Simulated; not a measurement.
# 1T-MgF2 bilayer (AB) in a perpendicular field, part 2 of 3

What dipole does a perpendicular field induce in the 1T-MgF2 bilayer (AB), and does the gap follow? A positive field points along +c.

Plane-wave DFT, PBE-D4, built-in PAW.

So far. Step 2 (Relaxation): The lattice constant a goes from 3.100 to 3.108 Å.

## Step 3: Atoms held, field 0

A sawtooth potential applies the field, turning back in the middle of the vacuum. With the dipole correction the typed value is the field outside the slab. The induced dipole is small, so the SCF threshold is tight.

The cell differs from the one that the last finished run ended in (c 36.355 → 24.202 Å).

input.yaml

```yaml
crystal:
  lattice:
    - [3.1084655925, 0.0, 0.0]
    - [-1.5542327963, 2.6920101699, 0.0]
    - [0.0, 0.0, 24.2017024661]
  atoms:
    - { symbol: F, position: [0.6666666667, 0.3333333333, 0.3718746651] }
    - { symbol: Mg, position: [0.0, 0.0, 0.4107609957] }
    - { symbol: F, position: [0.3333333333, 0.6666666667, 0.4493378286] }
    - { symbol: F, position: [0.0, 0.0, 0.5506621714] }
    - { symbol: Mg, position: [0.3333333333, 0.6666666667, 0.5892390043] }
    - { symbol: F, position: [0.6666666667, 0.3333333333, 0.6281253349] }
kpoints:
  mp_grid: { grid: [18, 18, 1] }
  band_path:
    path: [[0, 0, 0], [0.5, 0, 0], [0.33333333, 0.33333333, 0], [0, 0, 0]]
    npoints: 16
hamiltonian:
  xc: pbe
  dispersion: d4
scf:
  occupations: { method: fermi_dirac, width: 0.05 }
  convergence: { dr2_threshold: 1.0e-10 }
efield:
  axis: 3
  dipole_correction: true
  ramp_position: 0.97
  ramp_width: 0.06
  amplitude: 0
output:
  dos: { projected: true, e_range: [-6, 5] }
  bader: true
  write_potential: true
  write_density: true
  volumetric_format: npy
  elf: true
```

Started as:

```
dft run input.yaml --threads 2 --pin off --max-ram 3072MiB --backend cpu --events-out ev --progress --plain --runs-dir out
```

Numbers of over 12 decimals in the logs are rounded to 6 here.

Log:

```text
[...]
Crystal: 6 atoms, lattice volume = 202.520 Å³
Basis set: ecut = 420 eV, 3933 PW (Γ)
Bands: 30, of which v1, the nominal top of the filled ones, is band 24 counted from 1 (23 counted from 0)
Symmetry: 6 space group operations
k-points: 37 of 324 (time reversal used)
[...]
SCF iter   1: F=—  HF=-7090.885349 eV  |F-HF|=—  |Δ(HF+E_count)|=         —  Δρ=7.82e-4  dr2=1.28e-3  ethr=1.77e-3  p=0.000 e·Å  D=1.72e-13 V/Å  ΔV_dip=-0.00 eV  dr2_dipole=1.79e-9  V_vac-E_F(+/−)=5.74/5.74 eV  ⟨swp⟩=8.1  Hψ=5749  notcnv=0
efield: sawtooth ramp at fractional position 0.9700 (set: `efield.ramp_position`, or a place that a band, a saddle search or an elastic batch's reference lends), width 0.0600; the density the first Hamiltonian is built on has a dipole p = 0.000 e·Å; the dipole correction subtracts the counter field D = 1.72e-13 V/Å, which shifts the + side's vacuum level by -0.00 eV against the − side's; the planar-averaged density in the ramp window peaks in size at 5.0e-6 e/Å³
[...]
SCF iter   2: F=—  HF=-7090.888641 eV  |F-HF|=—  |Δ(HF+E_count)|=   3.29e-3  Δρ=6.49e-4  dr2=4.90e-4  ethr=2.68e-6  p=-0.000 e·Å  D=-2.83e-5 V/Å  ΔV_dip=0.00 eV  dr2_dipole=1.17e-9  V_vac-E_F(+/−)=5.87/5.87 eV  ⟨swp⟩=3.0  Hψ=2652  notcnv=0  defer=29
[...]
SCF iter  10: F=-7090.888820 eV  HF=-7090.888820 eV  |F-HF|=3.18e-11  |Δ(HF+E_count)|=  1.36e-11  Δρ=6.21e-8  dr2=5.34e-12  ethr=1.00e-12  p=0.000 e·Å  D=2.16e-7 V/Å  ΔV_dip=-0.00 eV  dr2_dipole=1.55e-13  V_vac-E_F(+/−)=5.96/5.96 eV  ⟨swp⟩=3.0  Hψ=2031  notcnv=0
SCF 1 converged in 10 iterations: F = -7090.888820 eV  dr2 = 5.34e-12
[...]
NSCF: frozen V_eff on 49 k-points
efield: sawtooth ramp at fractional position 0.9700 (kept from the solve that this one continues, or follows in the run), width 0.0600; the density the first Hamiltonian is built on has a dipole p = 0.000 e·Å; the dipole correction subtracts the counter field D = 2.16e-7 V/Å, which shifts the + side's vacuum level by -0.00 eV against the − side's; the planar-averaged density in the ramp window peaks in size at 5.9e-7 e/Å³
[...]
SCF converged after 10 iterations
Free energy (F): -7090.888820 eV
[...]
Internal energy: -7090.888820 eV  (E = F + TS)
E sigma→0 (E₀):  -7090.888820 eV
Fermi energy:    -2.117733 eV
Dipole field:    D = -0.000000 V/Å  (p = -0.000000 e·Å, saw-weighted, corrected)
Work function:   Φ+ = 5.9648 eV   Φ− = 5.9649 eV
Levels:          The Fermi level and band energies are counted from a zero that moves with the ramp; work functions are not
[...]
--- Band table (eV; the first three rows and the last of 37) ---
  k-point 0: bands = [... 20 lower, -6.3323, -6.2914, -6.2914, -5.8843, 1.3594, 2.0882, 3.2947, 3.9570, ... 2 higher]
  k-point 1: bands = [... 20 lower, -6.3387, -6.2957, -6.2845, -5.8609, 1.4710, 2.1807, 3.3575, 4.0215, ... 2 higher]
  k-point 2: bands = [... 20 lower, -6.3568, -6.3088, -6.1708, -5.8192, 1.7897, 2.4477, 3.5449, 4.2144, ... 2 higher]
  k-point 36: bands = [... 20 lower, -6.1999, -6.1674, -6.1674, -6.1171, 7.6780, 7.6780, 7.7630, 8.1890, ... 2 higher]
--- Bader charges: 6 sites ---
  site symbol  charge [e]  shift [e]
     0      F     -0.8857     0.0025
     1     Mg      1.7720     0.0050
     2      F     -0.8863     0.0025
     3      F     -0.8863     0.0025
     4     Mg      1.7720     0.0050
     5      F     -0.8857     0.0025
  estimated error of the sums over rays = 3.0e-4 e
```

Wall time 1.8 min (2 threads of Arm Neoverse N1, shared host); peak memory 0.52 GiB; 1.9 min of CPU time.

In the SCF lines HF is the Harris–Foulkes energy and dr2 the Hartree energy of the density residual, in eV; the loop may stop once dr2 is under the threshold and the program's other checks hold. Hψ counts applications of the Hamiltonian.

Numbers from this step:

```
gap on the k-mesh                  : 7.151 eV
dipole along the normal            : -3.48e-7 e·Å
gap along the path                 : 7.151 eV
smallest direct gap along the path : 7.244 eV
ionisation energy, upper face      : 9.639 eV
electron affinity, upper face      : 2.488 eV
gap, the smaller of path and mesh  : 7.151 eV
```

Running mean over a fixed 2.5 Å (it still follows the layers) of the planar mean; the ramp of the sawtooth is left out. Table of electron's electrostatic potential energy less the Fermi level by z:

```csv
z (Å),electron's electrostatic potential energy less the Fermi level (eV)
3.0,5.96
3.5,5.96
4.0,5.96
4.5,5.96
5.0,5.96
5.5,5.96
6.0,5.96
6.5,5.94
7.0,5.83
7.5,4.88
8.0,2.65
8.5,-0.154
9.0,-3.41
9.5,-5.95
10.0,-7.06
10.5,-5.42
11.0,-2.77
11.5,0.263
12.0,1.44
12.5,0.977
13.0,-1.49
13.5,-4.43
14.0,-6.64
14.5,-6.72
15.0,-4.52
15.5,-1.51
16.0,1.60
16.5,4.07
17.0,5.63
17.5,5.92
18.0,5.96
18.5,5.96
19.0,5.96
19.5,5.96
20.0,5.96
20.5,5.96
21.0,5.96
```

The density of states has structure finer than the step of the table below, so its rows give means over 0.5 eV, whole bins alone (the curve runs from -6 to 5 eV). Peaks (eV: height): -5.92: 18.2, -5.15: 8.86, -4.62: 12.4, -4.43: 21.8, -4.37: 18.6, -3.90: 18.4, -3.68: 20.7.

The density of states by energy, zero at the Fermi level of the run, which the smearing sets inside the gap; means over each step:

energy (eV), density of states (states/eV a cell) and a bar:
```
     -5.5        5.5 ##############
     -5.0        5.6 ##############
     -4.5       11.9 ##############################
     -4.0        9.4 ########################
     -3.5        1.8 ####
     -3.0        0.0 
     -2.5        0.0 
     -2.0        0.0 
     -1.5        0.0 
     -1.0        0.0 
     -0.5        0.0 
      0.0        0.0 
      0.5        0.0 
      1.0        0.0 
      1.5        0.0 
      2.0        0.0 
      2.5        0.0 
      3.0        0.0 
      3.5        0.1 
      4.0        0.2 #
      4.5        0.5 #
```

Projected DOS per atom over height of the atomic layer and energy from the Fermi level. Layers: F Mg F F Mg F from below.

Ten even steps from '_' (0.00 states/eV) to '@' (3.25 states/eV), each cell a mean:
```
____________
____________
____________
____________
____________
____________
____________
____________
____________
____________
____________
____________
____________
____________
____________
____________
____________
++__++++__++
@@__%%%%__@@
++__====__++
==__++++__==
++__****__++
```
Columns: height of the atomic layer (Å) from 9 to 15.2 (not evenly spaced); rows upwards: energy from the Fermi level (eV) from -5.96 to 4.93.

The electronic bands at the labelled points (eV, zero at the Fermi level of the run, which the smearing sets inside the gap):

```csv
point,band 21,band 22,band 23,band 24,band 25,band 26,band 27,band 28
Γ,-4.21,-4.17,-4.17,-3.77,3.48,4.21,5.41,6.07
halfway,-4.32,-4.25,-3.86,-3.70,5.34,5.81,6.64,7.36
M,-4.34,-4.26,-4.16,-3.92,8.65,8.77,9.02,9.27
halfway,-4.24,-4.17,-4.05,-3.91,9.15,9.17,9.41,9.56
K,-4.08,-4.05,-4.05,-4.00,9.80,9.80,9.88,10.31
halfway,-4.40,-4.36,-3.83,-3.72,5.86,6.29,7.04,7.79
Γ,-4.21,-4.17,-4.17,-3.77,3.48,4.21,5.41,6.07
```

ELF in the ca plane at fractional y = 0.000, with atoms of Mg and F within 0.2 Å of it. It is the smooth field of the valence electrons, not physical close to the nuclei.

Ten even steps from '0' (0.00) to '9' (0.82), each cell a mean:
```
00000000000000000000014442000179889510000000
00000000000000000001101210110048997201110000
00000000000000000014552014541003441014542000
00000000000000000135773026762000000016863100
00000000000000000025663015752001110015753100
00000000000000000012320001320026774002321000
00000000000000000000002441000059998400000000
00000000000000000000014343000279779610000000
```
Columns run along c (16.0 Å, from fractional 0.06 to 0.72 of the cell), rows up along a (3.1 Å). Atoms in or near the plane, at fractional coordinates: Mg at (0.41, 0.00), F at (0.55, 0.00).

Valence density in the ca plane at fractional y = 0.000, with atoms of Mg and F within 0.2 Å of it. It is the smooth field of the valence electrons, not physical close to the nuclei.

Values in e/Å³, 5 rows by 16 columns, each cell a mean:
```
 0  0  0  0  0  0  0  0  7  1  0  3  2  0  0  0
 0  0  0  0  0  0  0  0  0  0  0  0  0  0  0  0
 0  0  0  0  0  0  0  0  0  0  0  0  0  0  0  0
 0  0  0  0  0  0  0  0  0  0  0  0  0  0  0  0
 0  0  0  0  0  0  0  0 12  1  0  4  4  0  0  0
```
Columns run along c (16.0 Å, from fractional 0.06 to 0.72 of the cell), rows up along a (3.1 Å). Atoms in or near the plane, at fractional coordinates: Mg at (0.41, 0.00), F at (0.55, 0.00).

Electrostatic potential energy in the ca plane at fractional y = 0.000, with atoms of Mg and F within 0.2 Å of it. With pseudopotentials it is smooth inside the atoms' cores, unlike the true potential.

Ten even steps from '0' (-39 eV) to '9' (4 eV), each cell a mean:
```
99999999999999999999861004799994004899999999
99999999999999999999875347899999668889999999
99999999999999999999988788999999987778999999
99999999999999999999998889999999987778999999
99999999999999999999988888999999987778999999
99999999999999999999987668899999988888999999
99999999999999999999862015899997226889999999
99999999999999999999850002789992003899999999
```
Columns run along c (16.0 Å, from fractional 0.06 to 0.72 of the cell; values clipped at the 3rd and 97th percentile), rows up along a (3.1 Å). Atoms in or near the plane, at fractional coordinates: Mg at (0.41, 0.00), F at (0.55, 0.00).

The gap is 7.15 eV, with the valence edge 9.64 eV and the conduction edge 2.49 eV under the upper vacuum level.

## Step 4: Single point, field 0.1 V/Å

input.yaml, as its differences from that of step 3:

```diff
@@ -28,6 +28,4 @@
   ramp_width: 0.06
-  amplitude: 0
+  amplitude: 0.1
 output:
-  dos: { projected: true, e_range: [-6, 5] }
-  bader: true
   write_potential: true
@@ -35,2 +33 @@
   volumetric_format: npy
-  elf: true
```

Log:

```text
[...]
Crystal: 6 atoms, lattice volume = 202.520 Å³
Basis set: ecut = 420 eV, 3933 PW (Γ)
Bands: 30, of which v1, the nominal top of the filled ones, is band 24 counted from 1 (23 counted from 0)
Symmetry: 6 space group operations
k-points: 37 of 324 (time reversal used)
[...]
k-point 0: bands = [... 20 lower, -6.4155, -6.1883, -6.1883, -5.8596, 1.3294, 2.0959, 3.1774, 3.6453, ... 2 higher]
  k-point 1: bands = [... 20 lower, -6.3574, -6.2242, -6.1936, -5.8344, 1.4400, 2.1886, 3.2430, 3.7093, ... 2 higher]
  k-point 2: bands = [... 20 lower, -6.3958, -6.2089, -6.1855, -5.7879, 1.7553, 2.4558, 3.4387, 3.9005, ... 2 higher]
  k-point 36: bands = [... 20 lower, -6.3015, -6.2513, -6.0781, -6.0146, 7.5470, 7.7564, 7.7638, 8.1084, ... 2 higher]
[key lines of the parts left out:]
SCF converged after 12 iterations
Free energy (F): -7090.889759 eV
Fermi energy:    -2.107751 eV
Dipole field:    D = 0.016776 V/Å  (p = 0.018775 e·Å, saw-weighted, corrected)
```

Wall time 71 s (2 threads); peak memory 0.5 GiB.

The dipole is 0.0188 e·Å, and the gap 7.076 eV.

## Step 5: Atoms held, field -0.1 V/Å

input.yaml, as its differences from that of step 4:

```diff
@@ -28,3 +28,3 @@
   ramp_width: 0.06
-  amplitude: 0.1
+  amplitude: -0.1
 output:
```

Log:

```text
[...]
Crystal: 6 atoms, lattice volume = 202.520 Å³
Basis set: ecut = 420 eV, 3933 PW (Γ)
Bands: 30, of which v1, the nominal top of the filled ones, is band 24 counted from 1 (23 counted from 0)
Symmetry: 6 space group operations
k-points: 37 of 324 (time reversal used)
[...]
k-point 0: bands = [... 20 lower, -6.4155, -6.1883, -6.1883, -5.8596, 1.3294, 2.0959, 3.1774, 3.6453, ... 2 higher]
  k-point 1: bands = [... 20 lower, -6.3574, -6.2242, -6.1936, -5.8344, 1.4400, 2.1886, 3.2430, 3.7093, ... 2 higher]
  k-point 2: bands = [... 20 lower, -6.3958, -6.2089, -6.1855, -5.7879, 1.7553, 2.4558, 3.4387, 3.9005, ... 2 higher]
  k-point 36: bands = [... 20 lower, -6.3015, -6.2513, -6.0781, -6.0146, 7.5470, 7.7564, 7.7638, 8.1084, ... 2 higher]
[key lines of the parts left out:]
SCF converged after 12 iterations
Free energy (F): -7090.889759 eV
Fermi energy:    -2.107751 eV
Dipole field:    D = -0.016775 V/Å  (p = -0.018775 e·Å, saw-weighted, corrected)
```

The job ended after 66 s (2 threads; peak memory 0.5 GiB; 80 s of CPU time).

The dipole is -0.0188 e·Å, and the gap 7.076 eV.

## Step 6: Single point, field 0.2 V/Å

input.yaml, as its differences from that of step 5:

```diff
@@ -28,3 +28,3 @@
   ramp_width: 0.06
-  amplitude: -0.1
+  amplitude: 0.2
 output:
```

Log:

```text
[...]
Crystal: 6 atoms, lattice volume = 202.520 Å³
Basis set: ecut = 420 eV, 3933 PW (Γ)
Bands: 30, of which v1, the nominal top of the filled ones, is band 24 counted from 1 (23 counted from 0)
Symmetry: 6 space group operations
k-points: 37 of 324 (time reversal used)
[...]
k-point 0: bands = [... 20 lower, -6.4698, -6.0631, -6.0631, -5.7952, 1.2449, 2.1048, 2.7829, 3.4082, ... 2 higher]
  k-point 1: bands = [... 20 lower, -6.4069, -6.1073, -6.0686, -5.7667, 1.3526, 2.1964, 2.8522, 3.4735, ... 2 higher]
  k-point 2: bands = [... 20 lower, -6.3543, -6.1731, -6.0844, -5.7122, 1.6591, 2.4606, 3.0598, 3.6677, ... 2 higher]
  k-point 36: bands = [... 20 lower, -6.4343, -6.3248, -5.9854, -5.8788, 7.3944, 7.7363, 7.7428, 8.0973, ... 2 higher]
[key lines of the parts left out:]
SCF converged after 12 iterations
Free energy (F): -7090.892575 eV
Fermi energy:    -2.101027 eV
Dipole field:    D = 0.033554 V/Å  (p = 0.037554 e·Å, saw-weighted, corrected)
```

Run time: 63 s. Hardware: 2 threads; peak memory 0.5 GiB; 78 s of CPU time.

The dipole is 0.0376 e·Å, and the gap 6.895 eV.

## Step 7: Atoms held, field -0.2 V/Å

input.yaml, as its differences from that of step 6:

```diff
@@ -28,3 +28,3 @@
   ramp_width: 0.06
-  amplitude: 0.2
+  amplitude: -0.2
 output:
```

Log:

```text
[...]
Crystal: 6 atoms, lattice volume = 202.520 Å³
Basis set: ecut = 420 eV, 3933 PW (Γ)
Bands: 30, of which v1, the nominal top of the filled ones, is band 24 counted from 1 (23 counted from 0)
Symmetry: 6 space group operations
k-points: 37 of 324 (time reversal used)
[...]
k-point 0: bands = [... 20 lower, -6.4698, -6.0631, -6.0631, -5.7952, 1.2449, 2.1048, 2.7829, 3.4082, ... 2 higher]
  k-point 1: bands = [... 20 lower, -6.4069, -6.1073, -6.0686, -5.7667, 1.3526, 2.1964, 2.8522, 3.4735, ... 2 higher]
  k-point 2: bands = [... 20 lower, -6.3543, -6.1731, -6.0844, -5.7122, 1.6591, 2.4606, 3.0598, 3.6677, ... 2 higher]
  k-point 36: bands = [... 20 lower, -6.4343, -6.3248, -5.9854, -5.8788, 7.3944, 7.7363, 7.7428, 8.0973, ... 2 higher]
[key lines of the parts left out:]
SCF converged after 12 iterations
Free energy (F): -7090.892575 eV
Fermi energy:    -2.101027 eV
Dipole field:    D = -0.033554 V/Å  (p = -0.037554 e·Å, saw-weighted, corrected)
```

The job ended after 67 s (2 threads; peak memory 0.5 GiB; 78 s of CPU time).

The dipole is -0.0376 e·Å, and the gap 6.895 eV.

## Step 8: Atoms held, field 0.35 V/Å

input.yaml, as its differences from that of step 7:

```diff
@@ -28,4 +28,6 @@
   ramp_width: 0.06
-  amplitude: -0.2
+  amplitude: 0.35
 output:
+  dos: { projected: true, e_range: [-6, 5] }
+  bader: true
   write_potential: true
@@ -33 +35,2 @@
   volumetric_format: npy
+  elf: true
```

Log:

```text
[...]
Crystal: 6 atoms, lattice volume = 202.520 Å³
Basis set: ecut = 420 eV, 3933 PW (Γ)
Bands: 30, of which v1, the nominal top of the filled ones, is band 24 counted from 1 (23 counted from 0)
Symmetry: 6 space group operations
k-points: 37 of 324 (time reversal used)
[...]
k-point 36: bands = [... 20 lower, -6.6340, -6.3748, -5.8419, -5.6708, 7.1373, 7.5349, 7.6797, 8.1922, ... 2 higher]
--- Bader charges: 6 sites ---
  site symbol  charge [e]  shift [e]
     0      F     -0.8894     0.0025
     1     Mg      1.7719     0.0050
     2      F     -0.8842     0.0026
     3      F     -0.8884     0.0025
     4     Mg      1.7720     0.0050
     5      F     -0.8819     0.0025
  estimated error of the sums over rays = 3.2e-4 e
[key lines of the parts left out:]
SCF converged after 12 iterations
Free energy (F): -7090.900322 eV
Fermi energy:    -2.123235 eV
Dipole field:    D = 0.058736 V/Å  (p = 0.065737 e·Å, saw-weighted, corrected)
```

The job ended after 1.9 min (2 threads; peak memory 0.5 GiB).

The dipole is 0.0657 e·Å, and the gap 6.513 eV.

## Step 9: Response, atoms held

This step: plane-wave DFT, PBE-D4, built-in PAW; response to a field along the normal, atoms held.

The dipoles give the slope, and the difference of two potentials shows where the field is screened.

This step gave:

```yaml
equivalent_conductor_thickness_p_eps_0ae: 4.060 Å
distance_between_the_outer_atoms: 6.202 Å
```

Dipole of the cell against applied field:

```csv
applied field (V/Å),dipole of the cell (e·Å)
-0.200,-0.0376
-0.100,-0.0188
0.000,-3.5e-7
0.100,0.0188
0.200,0.0376
0.350,0.0657
```

Local field over the applied field, running mean. From the potentials at -0.1 and 0.1 V/Å; running mean over 2.5 Å. Local field over applied field against z:

z (Å), local field over applied field and a bar from the least value:
```
        5      1.000 ##############################
        6      0.996 ##############################
        7      0.945 ###########################
        8      0.745 ################
        9      0.540 #####
       10      0.441 
       11      0.545 ######
       12      0.607 #########
       13      0.568 #######
       14      0.449 
       15      0.505 ###
       16      0.698 ##############
       17      0.915 #########################
       18      0.992 ##############################
       19      1.000 ##############################
       20      1.000 ##############################
```

Electrons, planar mean, per unit field. Table of induced electron density by z:

z (Å), induced electron density (e/Å³ per V/Å) and a bar from the least value:
```
     4.03    0.00000 ###############
     4.48    0.00000 ###############
     4.93    0.00000 ###############
     5.38    0.00000 ###############
     5.83    0.00001 ###############
     6.27    0.00003 ###############
     6.72    0.00011 ################
     7.02    0.00024 ################
     7.47    0.00073 ##################
     7.92    0.00190 ########################
     8.37    0.00326 ##############################
     8.81    0.00046 #################
     9.26    0.00048 #################
     9.71   -0.00090 ###########
    10.16    0.00084 ###################
    10.61   -0.00047 #############
    11.06   -0.00039 #############
    11.50   -0.00287 ##
    11.95   -0.00087 ###########
    12.25    0.00087 ###################
    12.70    0.00287 ############################
    13.15    0.00039 #################
    13.59    0.00047 #################
    14.04   -0.00084 ###########
    14.49    0.00090 ###################
    14.94   -0.00048 #############
    15.39   -0.00046 #############
    15.84   -0.00326 
    16.28   -0.00190 ######
    16.73   -0.00073 ############
    17.18   -0.00024 ##############
    17.48   -0.00011 ##############
    17.93   -0.00003 ###############
    18.38   -0.00001 ###############
    18.82    0.00000 ###############
    19.27    0.00000 ###############
    19.72    0.00000 ###############
    20.17    0.00000 ###############
```

The smaller of the gaps on the path and on the k-mesh, counted as 0 under 0.03 eV; in a wide-gap layer a fall can come from a state in the tilted vacuum. The gap by applied field:

```csv
applied field (V/Å),gap (eV)
-0.200,6.90
-0.100,7.08
0.000,7.15
0.100,7.08
0.200,6.90
0.350,6.51
```

By hand: between -0.1 and 0.1 V/Å the dipole changes by 0.03755 e·Å, a slope of 0.1878 e·Å²/V. A perfect conductor of thickness t has p = ε₀AEt, so t = 180.95 × 0.1878 / 8.368 = 4.06 Å (e/ε₀ = 180.95 V·Å, A in Å²).

The induced dipole is that of a conductor 4.06 Å thick.

[end of part 2 of 3]

[Logs are printed without paths, hosts, clocks, repeated set-up lines and the standing remarks that a program may print on its own settings, such as how far it seeks lower states.]

[Hosts, paths, dates, database ids (printed as entryN), source tags and the programs' standing remarks are cut or masked in the printed files.]

[Maps of the electrostatic potential energy from the program leave out the sawtooth potential of an applied field or a dipole correction, so their vacuum need not be flat; planar profiles and work functions include it.]
